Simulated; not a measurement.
**What other settings do to the phonons of KBr (model cell, started as zinc blende)**

Which inputs matter for the phonons of KBr (model cell, started as zinc blende), and which break the run?

Calculated with an electronic-structure code; DFT PBEsol, scalar-relativistic, plane waves, PAW.

The structure was built from a prototype and need not be the compound's stable phase.

## (1) The structure

Symmetry: F-43m, No. 216, cubic system. Conventional cell: a = 7.311 Å, b = 7.311 Å, c = 7.311 Å, α = 90.00°, β = 90.00°, γ = 90.00°. K has 4 Br at 3.17 Å nearest. Nearest to Br lie 4 K at 3.17 Å. Farther neighbours and most contacts between anions are not listed.

## (2) Linear response at the zone centre

The cell comes from relaxations at this level that are not shown. The zone centre comes first: it holds the modes that light can see, as far as symmetry allows. The response to a homogeneous field gives the Born charges and the dielectric tensor, and its change with displacement the Raman tensors.

File input.yaml:

```yaml
crystal:
  lattice:
    - [0.0, 3.6552659044, 3.6552659044]
    - [3.6552659044, 0.0, 3.6552659044]
    - [3.6552659044, 3.6552659044, 0.0]
  atoms:
    - { symbol: K, position: [0.0, 0.0, 0.0] }
    - { symbol: Br, position: [0.25, 0.25, 0.25] }
kpoints:
  mp_grid: { grid: [8, 8, 8] }
hamiltonian:
  xc: pbesol
scf:
  occupations: { method: fixed }
output:
  eigenvalues: true
phonons:
  method: dfpt
  dielectric: true
  rigid_motions: translations
  raman: true
```

Launch:

```
dft run input.yaml --threads 4 --pin off --max-ram 7168MiB --backend cpu --events-out ev --progress --plain --runs-dir out
```

Numbers of over 12 decimals in the logs are rounded to 6 here.

What it wrote:

```text
Engine: dft, x86_64-unknown-linux-gnu
Pseudopotentials: kind: paw
Pseudopotential: K, paw, valence charge 9, recommended cutoff 420 eV (normal), K.paw
Pseudopotential: Br, paw, valence charge 7, recommended cutoff 420 eV (normal), Br.paw
Functional definition: PBEsol
  exchange = pbesol_x
  correlation = pbesol_c
Crystal: 2 atoms, lattice volume = 97.676 Å³
Basis set: ecut = 420 eV, 1917 PW (Γ), exchange–correlation on 72×72×72 points (8 copies of the dense FFT grid, shifted against one another)
Bands: 12, of which v1, the nominal top of the filled ones, is band 8 counted from 1 (7 counted from 0)
Symmetry: 24 space group operations
k-points: 95 of 512 (irreducible under 4 space group operations, time reversal used)
Non-local potential: K, projectors of the file, l = 0: 3, l = 1: 2, l = 2: 2
Non-local potential: Br, projectors of the file, l = 0: 2, l = 1: 2, l = 2: 2
PAW form: soft (Blöchl's): semilocal exchange-correlation on the pseudo side does not see the compensation charge
PAW frozen core: K, regenerated for the run's functional, and the local potential with it (the file was generated under x = pbe(κ = 0.804, μ = 0.219515), c = pbe(β = 0.066725))
PAW frozen core: Br, regenerated for the run's functional, and the local potential with it (the file was generated under x = pbe(κ = 0.804, μ = 0.219515), c = pbe(β = 0.066725))
PAW one-centre angular grid: K, 110 points (default); XC on 64 Gauss nodes
PAW one-centre angular grid: Br, 110 points (default); XC on 64 Gauss nodes
Initial density: superposition of atomic densities (neutral atoms: chi_scale 0, normalization atom), corrected by the library's trained network
Initial wavefunctions: pseudopotential atomic-orbital guess
Functional: x = pbesol(κ = 0.804, μ = 0.123457), c = pbesol(β = 0.046)
SCF iter   1: F=—  HF=-4255.753361 eV  |F-HF|=—  |Δ(HF+E_count)|=         —  Δρ=1.32e-3  dr2=1.00e-3  ethr=1.77e-3  ⟨swp⟩=5.0  Hψ=6218  notcnv=0  defer=181
preconditioner: auto → none  [insulator: Δε(μ)=4.337 eV  Ē_g=14.185 eV  n_scr=14 (ndim 8)  ℏωp=14.1 eV  f_vac=0.290  ε∞_Penn≈2.0]
SCF iter   2: F=—  HF=-4255.752779 eV  |F-HF|=—  |Δ(HF+E_count)|=   5.82e-4  Δρ=5.40e-4  dr2=1.58e-4  ethr=6.27e-6  ⟨swp⟩=2.8  Hψ=3003  notcnv=0  defer=185
SCF iter   3: F=—  HF=-4255.752845 eV  |F-HF|=—  |Δ(HF+E_count)|=   6.56e-5  Δρ=2.00e-4  dr2=2.47e-5  ethr=9.87e-7  ⟨swp⟩=2.0  Hψ=1622  notcnv=0  defer=185
SCF iter   4: F=—  HF=-4255.752850 eV  |F-HF|=—  |Δ(HF+E_count)|=   5.18e-6  Δρ=4.69e-5  dr2=8.42e-7  ethr=1.55e-7  ⟨swp⟩=2.1  Hψ=1701  notcnv=0  defer=157
SCF iter   5: F=—  HF=-4255.752851 eV  |F-HF|=—  |Δ(HF+E_count)|=   1.08e-6  Δρ=4.67e-6  dr2=1.12e-8  ethr=5.26e-9  ⟨swp⟩=2.0  Hψ=1712  notcnv=0  defer=101
SCF iter   6: F=—  HF=-4255.752851 eV  |F-HF|=—  |Δ(HF+E_count)|=   1.19e-7  Δρ=6.32e-7  dr2=2.85e-10  ethr=6.98e-11  ⟨swp⟩=2.0  Hψ=1878  notcnv=0  defer=104
SCF iter   7: F=-4255.752851 eV  HF=-4255.752851 eV  |F-HF|=3.00e-11  |Δ(HF+E_count)|=  1.44e-10  Δρ=1.05e-7  dr2=1.15e-11  ethr=1.00e-12  ⟨swp⟩=10.5  Hψ=8481  notcnv=0
SCF 1 converged in 7 iterations: F = -4255.752851 eV  dr2 = 1.15e-11
  greatest PAW one-centre occupation: 0.987 electrons in one spin orbital (limit 2), on the K atom at site 0 (counted from 0), in its partial waves of l = 0
DFPT response loops at Γ: preconditioner auto → none (the input reference at scf.mixing.eps_inf says where Resta's filter doesn't serve); β = 0.50; Broyden in place of MSR1
── the response to a field inside a basis, on 8×8×8 k-points: an SCF that follows is theirs, and a resumed run solves both again ──
Bands: 9, of which v1, the nominal top of the filled ones, is band 8 counted from 1 (7 counted from 0)
k-points: 60 of 512 (irreducible under 6 space group operations, time reversal used)
Initial density: handed on by an earlier stage of this run
Initial wavefunctions: pseudopotential atomic-orbital guess (no wavefunctions were taken with the density)
Eigensolver: Dense (60 Hₖ)
SCF iter   1: F=—  HF=-4255.751769 eV  |F-HF|=—  |Δ(HF+E_count)|=         —  Δρ=2.80e-5  dr2=1.45e-7  ethr=1.00e-1
preconditioner: auto → none  [insulator: Δε(μ)=4.402 eV  Ē_g=12.655 eV  n_scr=14 (ndim 8)  ℏωp=14.1 eV  f_vac=0.291  ε∞_Penn≈2.2]
SCF iter   2: F=—  HF=-4255.751770 eV  |F-HF|=—  |Δ(HF+E_count)|=   1.20e-6  Δρ=1.38e-5  dr2=3.34e-8  ethr=9.07e-10
SCF iter   3: F=—  HF=-4255.751770 eV  |F-HF|=—  |Δ(HF+E_count)|=   4.15e-7  Δρ=8.83e-7  dr2=4.64e-10  ethr=2.09e-10
SCF iter   4: F=-4255.751770 eV  HF=-4255.751770 eV  |F-HF|=3.64e-11  |Δ(HF+E_count)|=  7.98e-10  Δρ=1.93e-7  dr2=2.44e-11  ethr=2.90e-12
SCF 1 converged in 4 iterations: F = -4255.751770 eV  dr2 = 2.44e-11
DFPT response loops at Γ: mixed as the last ones told, above
DFPT response loops at Γ: mixed as the last ones told, above
DFPT response loops at Γ: mixed as the last ones told, above
SCF converged after 7 iterations
Free energy (F): -4255.752851 eV
Harris-Foulkes:  -4255.752851 eV  (|F-HF|=3.00e-11)
Internal energy: -4255.752851 eV  (E = F + TS)
E sigma→0 (E₀):  -4255.752851 eV
Fermi energy:    -1.064511 eV
--- Per-component energies (eV) ---
  E_band       = -163.563997
  E_kinetic    = 387.956599
  E_local      = -1036.147487  (includes V_loc(G=0)·N_el)
  E_nonlocal   = 84.066057
  E_hartree    = 354.849522
  E_xc         = -395.615894
  E_vxc        = -268.205581  (∫ρ·V_xc dr)
  E_paw        = -2964.542162  (= ΣΔE_a)
  E_vpaw       = -40.932635  (= ΣTr[D̂ρ^β])
  E_aug_tail   = -0.000004  (compensation charges beyond the density's cutoff)
  E_ewald      = -686.519638
  E_core_change = 0.200155  (= ΣΔE_core)
  E_smearing   = -0.000000  (= −TS)
  E_closure    = 0.000000  (closes the sum)
  Σ components = -4255.752851   (vs F -4255.752851, Δ=0.00e0)
--- Band table (eV; the first three rows and the last of 95) ---
  k-point 0: bands = [... 4 lower, -12.2016, -1.0849, -1.0849, -1.0849, 3.2706, 7.5783, 7.5783, 8.5980]
  k-point 1: bands = [... 4 lower, -12.1638, -1.1577, -1.0819, -1.0819, 3.5278, 7.4065, 7.4065, 8.4226]
  k-point 2: bands = [... 4 lower, -12.0839, -1.3073, -1.0751, -1.0751, 4.1737, 7.2204, 7.2204, 7.6536]
  k-point 94: bands = [... 4 lower, -11.9124, -1.3390, -1.2743, -1.0854, 5.3275, 6.1595, 7.8322, 7.9096]
--- Phonons (Γ-DFPT): 2 representative perturbations + reference, on 95 of 512 k-points (Σ response iterations 6) ---
  k mesh reduced under 4 symmetry operations, with k and −k counted as one. Each operation leaves every solved perturbation unchanged. A smaller set is not considered because the run solves the response to a homogeneous field
  ASR residual: 5.965e-5 → 0.000e0 eV/Å²; symmetrization residual: 4.686e-7 eV/Å²
  ASR residual per site (eV/Å²): 4.54e-5 5.96e-5
  Γ frequencies (cm⁻¹): 0.00 0.00 0.00 119.24 119.24 119.24
  ε∞ (high-frequency dielectric tensor):
        2.080268     0.000000    -0.000000
       -0.000000     2.080268    -0.000000
        0.000000    -0.000000     2.080268
  ε⁰ (static dielectric tensor: ions relaxed, cell fixed):
        3.517026     0.000000    -0.000000
        0.000000     3.517026     0.000000
        0.000000     0.000000     3.517026
  ε⁰ − ε∞ (ionic part):
        1.436758     0.000000    -0.000000
        0.000000     1.436758     0.000000
       -0.000000     0.000000     1.436758
  softest optical mode at Γ: 119.24 cm⁻¹; the repairs (sum rule, projections) moved no ω² at Γ by more than (0.58 cm⁻¹)²
  Born effective charges Z* (e; rows j = field, columns β = displacement):
    site 0:
         1.03174    0.00000   -0.00000
         0.00000    1.03174   -0.00000
         0.00000   -0.00000    1.03174
    site 1:
        -1.03174   -0.00000    0.00000
        -0.00000   -1.03174    0.00000
         0.00000    0.00000   -1.03174
  Z* charge neutrality: 2.988e-5 e pre-enforcement
  k-mesh period / interband length: 41.4 Å / 1.18 Å = 35.02 at k = (0.0000, 0.0000, 0.0000), direct gap 4.355 eV — 14 or more, which is no proof of convergence
  Raman tensors (in the event stream and the table raman_tensors.tsv): an entry may err by 1.4e-3 Å², one of the second-order susceptibility by 3.2e-3 pm/V (basis, points and sum rule); their sum over the sites missed zero by 7.406e-5 Å² ahead of its enforcement
  optical modes at Γ without the LO–TO term, one row a degenerate level:
      ω (cm⁻¹)  modes    IR ((D/Å)²/amu)  static Raman (Å⁴/amu)  depolarisation
        119.24      3             2.8064                 1.4188           0.750
  optical modes at Γ + LO–TO along q̂ = [1.0000, 0.0000, 0.0000]:
      ω (cm⁻¹)  modes    IR ((D/Å)²/amu)  static Raman (Å⁴/amu)  depolarisation
        119.24      2             1.8709                 0.9459           0.750
        155.04      1             0.9355                 0.2142           0.750
  optical modes at Γ + LO–TO along q̂ = [0.0000, 1.0000, 0.0000]:
      ω (cm⁻¹)  modes    IR ((D/Å)²/amu)  static Raman (Å⁴/amu)  depolarisation
        119.24      2             1.8709                 0.9459           0.750
        155.04      1             0.9355                 0.2142           0.750
  optical modes at Γ + LO–TO along q̂ = [0.0000, 0.0000, 1.0000]:
      ω (cm⁻¹)  modes    IR ((D/Å)²/amu)  static Raman (Å⁴/amu)  depolarisation
        119.24      2             1.8709                 0.9459           0.750
        155.04      1             0.9355                 0.2142           0.750
```

It took 59 s on 4 threads of Intel Xeon Platinum 8259CL at 2.50GHz (Skylake/Cascade Lake), shared host; peak memory 1.2 GiB.

This step gave:

- gap on the k-mesh: 4.335 eV
- volume per atom: 48.84 Å³
- sum-rule residual before enforcement: 5.96e-5 eV/Å²
- miss of the charge sum rule: 2.99e-5 e
- point group: -43m
- highest optical mode at the zone centre (no LO-TO term): 119.2 cm⁻¹
- lowest optical zone-centre mode: 119.2 cm⁻¹
- mean high-frequency dielectric constant: 2.080
- largest Born charge (third of the trace): 1.032 e
- mean static dielectric constant: 3.517
- top of the zone-centre spectrum with the field: 155.0 cm⁻¹

Without the LO-TO term. Patterns of degenerate modes are one choice out of their space. The modes at Γ (shares of kinetic energy by element, %):

```
mode  frequency (cm⁻¹)  symmetry  K %  Br %
   1               0.0  acoustic   33    67
   2               0.0  acoustic   33    67
   3               0.0  acoustic   33    67
   4             119.2        T2   67    33
   5             119.2        T2   67    33
   6             119.2        T2   67    33
```

Displacements in mode 4 (119.2 cm⁻¹), the largest set to 1:
```
K1   0.00  1.00  0.00
Br2  0.00 -0.49  0.00
```

Before it was imposed, the acoustic sum rule was missed by 6.0e-5 eV/Å² and the charge sum rule by 3.0e-5 e. Small misses are needed for a sound result but don't prove that mesh and cutoff are converged. The lowest optical mode is real, 119 cm⁻¹.

## (3) Phonons on a q mesh

Stability and thermal properties need the whole zone. Linear response on a 4×4×4 q mesh gives force constants as far as a supercell of that size would, and the tensors from the zone-centre run are typed in so that the long-range dipole term is interpolated apart.

input.yaml, the sections that differ from step 2:

```yaml
phonons:
  method: dfpt
  qmesh: [4, 4, 4]
  temperatures: { t_max: 1000, t_step: 50 }
  qpath:
    path:
      - [[0.0, 0.0, 0.0], [-0.5, -0.5, 0.0], [-0.375, -0.375, 0.25]]
      - [[-0.375, 0.0, 0.375], [0.0, 0.0, 0.0], [0.0, 0.0, 0.5], [-0.5, -0.25, 0.25], [-0.5, -0.5, 0.0]]
    npoints: 10
  non_analytic_term:
    high_frequency_dielectric_tensor: [[2.0803, 0.0, 0.0], [0.0, 2.0803, 0.0], [0.0, 0.0, 2.0803]]
    born_effective_charges:
      - { species: K, tensor: [[1.0317, 0.0, 0.0], [0.0, 1.0317, 0.0], [0.0, 0.0, 1.0317]] }
      - { species: Br, tensor: [[-1.0317, 0.0, 0.0], [0.0, -1.0317, 0.0], [0.0, 0.0, -1.0317]] }
    source: "zone-centre run at this cell"
# crystal, kpoints, hamiltonian, scf, output: as in step 2
```

What it wrote:

```text
Warning: phonons: the dynamical matrix that this run interpolates holds no multipole term above the dipole-dipole one, and a site of this crystal is no centre of inversion, so its interpolated transverse optical and acoustic branches and sound speeds can stay off near Gamma, and the density of states and the thermodynamics with them. What a run solves at a wave vector of phonons.qpoints, Gamma apart, where the deck admits one, is free of this, and under fd what a larger phonons.supercell samples
[...]
Crystal: 2 atoms, lattice volume = 97.676 Å³
Basis set: ecut = 420 eV, 1917 PW (Γ), exchange–correlation on 72×72×72 points (8 copies of the dense FFT grid, shifted against one another)
Bands: 12, of which v1, the nominal top of the filled ones, is band 8 counted from 1 (7 counted from 0)
Symmetry: 24 space group operations
k-points: 29 of 512 (time reversal used)
[...]
SCF iter   1: F=—  HF=-4255.753286 eV  |F-HF|=—  |Δ(HF+E_count)|=         —  Δρ=1.32e-3  dr2=9.93e-4  ethr=1.77e-3  ⟨swp⟩=5.0  Hψ=1904  notcnv=0  defer=53
[...]
SCF iter   8: F=-4255.752851 eV  HF=-4255.752851 eV  |F-HF|=9.09e-13  |Δ(HF+E_count)|=  2.91e-11  Δρ=1.52e-8  dr2=2.68e-13  ethr=1.00e-12  ⟨swp⟩=9.5  Hψ=2443  notcnv=0
SCF 1 converged in 8 iterations: F = -4255.752851 eV  dr2 = 2.68e-13
[...]
NSCF: frozen V_eff on 29 k-points
[...]
DFPT response loops at q = (0, 0, 0) (fractional): preconditioner auto → none (the input reference at scf.mixing.eps_inf says where Resta's filter doesn't serve); β = 0.50; Broyden in place of MSR1
[...]
SCF converged after 8 iterations
Free energy (F): -4255.752851 eV
[...]
Internal energy: -4255.752851 eV  (E = F + TS)
E sigma→0 (E₀):  -4255.752851 eV
Fermi energy:    -1.064508 eV
[...]
--- Band table (eV; the first three rows and the last of 29) ---
  k-point 0: bands = [... 4 lower, -12.2016, -1.0849, -1.0849, -1.0849, 3.2706, 7.5783, 7.5783, 8.5980]
  k-point 1: bands = [... 4 lower, -12.1638, -1.1577, -1.0819, -1.0819, 3.5278, 7.4065, 7.4065, 8.4226]
  k-point 2: bands = [... 4 lower, -12.0839, -1.3073, -1.0751, -1.0751, 4.1737, 7.2204, 7.2204, 7.6536]
  k-point 28: bands = [... 4 lower, -11.9124, -1.3390, -1.2743, -1.0854, 5.3275, 6.1595, 7.8322, 7.9096]
--- Phonons (Γ-DFPT): 2 representative perturbations + reference (Σ response iterations 6) ---
  ASR residual: 4.020e-5 → 0.000e0 eV/Å²; symmetrization residual: 3.806e-7 eV/Å²
  ASR residual per site (eV/Å²): 2.32e-5 4.02e-5
  Γ frequencies (cm⁻¹): 0.00 0.00 0.00 119.24 119.24 119.24
--- Phonons (arbitrary-q DFPT): 8 irreducible q on the 4×4×4 mesh ---
  q = [0.0000, 0.0000, 0.0000] (star 1, of the zone-centre solve; hermiticity 5.55e-7, symmetrization 1.44e-13): -0.00 -0.00 0.00 119.24 119.24 119.24
  q = [0.0000, 0.0000, 0.2500] (star 8, 2 solved perturbations on 288 of 512 k-point pairs; hermiticity 3.13e-6, symmetrization 5.37e-13): 12.05 12.05 51.35 119.30 119.30 145.08
[...]
q = [0.0000, 0.2500, 0.2500] (star 6, 4 solved perturbations in 528 linear systems a pass and spin channel, the states on 164 of 512 k-point pairs; hermiticity 3.02e-6, symmetrization 2.23e-13): 22.45 22.45 50.74 119.55 119.55 144.79
[...]
sum rule: each row above includes the acoustic sum rule's correction from the zone centre's row sums; it moved no ω² by more than (0.40 cm⁻¹)²
  mesh force constants: q→R imaginary residual 2.01e-18; ASR residual 4.020e-5 → 0.000e0 eV/Å²; symmetrization residual 1.110e-15 eV/Å²
  interpolated dispersion: 63 rows × 6 modes
  density of states and harmonic sums: on the 16×16×16 q-mesh, interpolated from the force constants of a 4×4×4 supercell (with the dipole–dipole term of supplied tensors)
  largest difference from the sums on the solved wave vectors: F 1.22e-2 eV, S 1.62e-5 and C_V 3.97e-6 eV/K
  zero-point energy: 0.030963 eV/cell   skipped modes (ω ≤ 0): 3   left out of the sums: 1.22e-4 of the cell's modes: C_V's classical limit lies that fraction below 3 k_B per atom; for a crystal, a wire or a layer, F and S can be off by more, and a phonons.interpolated_qmesh denser along its periods is the remedy for the sampling
```

The job ended after 1.9 min (4 threads; peak memory 1.7 GiB; 7.3 min of CPU time).

Numbers from this step:

* sum-rule residual before enforcement: 4.02e-5 eV/Å²
* lowest frequency on the path: 0 cm⁻¹
* highest frequency on the path or at a solved wavevector: 155 cm⁻¹
* mean frequency: 83.3 cm⁻¹
* Debye temperature (second moment): 175 K
* logarithmic mean frequency: 67.5 cm⁻¹
* lowest mode on the q mesh (acoustic modes at Γ apart): 12.05 cm⁻¹
* zero-point energy per atom: 15.48 meV
* heat capacity at 300 K: 24.52 J/(mol atoms K)
* vibrational entropy at 300 K: 53.29 J/(mol atoms K)
* edges of the widest gap between branches, on path and mesh: 83.9, 116.2 cm⁻¹

Frequencies (cm⁻¹) solved at each irreducible wavevector; negative means imaginary. Frequencies by wavevector, by row:

```
q in reciprocal lattice units  star  mode 1  mode 2  mode 3  mode 4  mode 5  mode 6
                        0 0 0     1       0       0       0   119.2   119.2   119.2
                     0 0 0.25     8    12.1    12.1    51.4   119.3   119.3   145.1
                     0 0 -0.5     4      17      17    83.2   119.4   119.4     128
                  0 0.25 0.25     6    22.4    22.4    50.7   119.5   119.5   144.8
                  0 0.25 -0.5    24    26.4    42.6      76   119.5   120.3   126.9
                 0 0.25 -0.25    12    18.6    44.8      67   119.2   121.6   130.3
                  0 -0.5 -0.5     3      33      33    83.9   119.5   119.5   126.5
              0.25 -0.5 -0.25     6      44    45.5    79.5   116.2   119.4   123.4
```

Symmetry leaves 8 wavevectors to solve. The lowest mode among them, the acoustic zeros apart, lies at q = (0, 0, 0.25) and is real, 12.1 cm⁻¹.

(Continued in part 2 of 2.)

[Logs are printed without paths, hosts, clocks, repeated set-up lines and the standing remarks that a program may print on its own settings, such as how far it seeks lower states.]

[Hosts, paths, dates, database ids (printed as entryN), source tags and the programs' standing remarks are cut or masked in the printed files.]
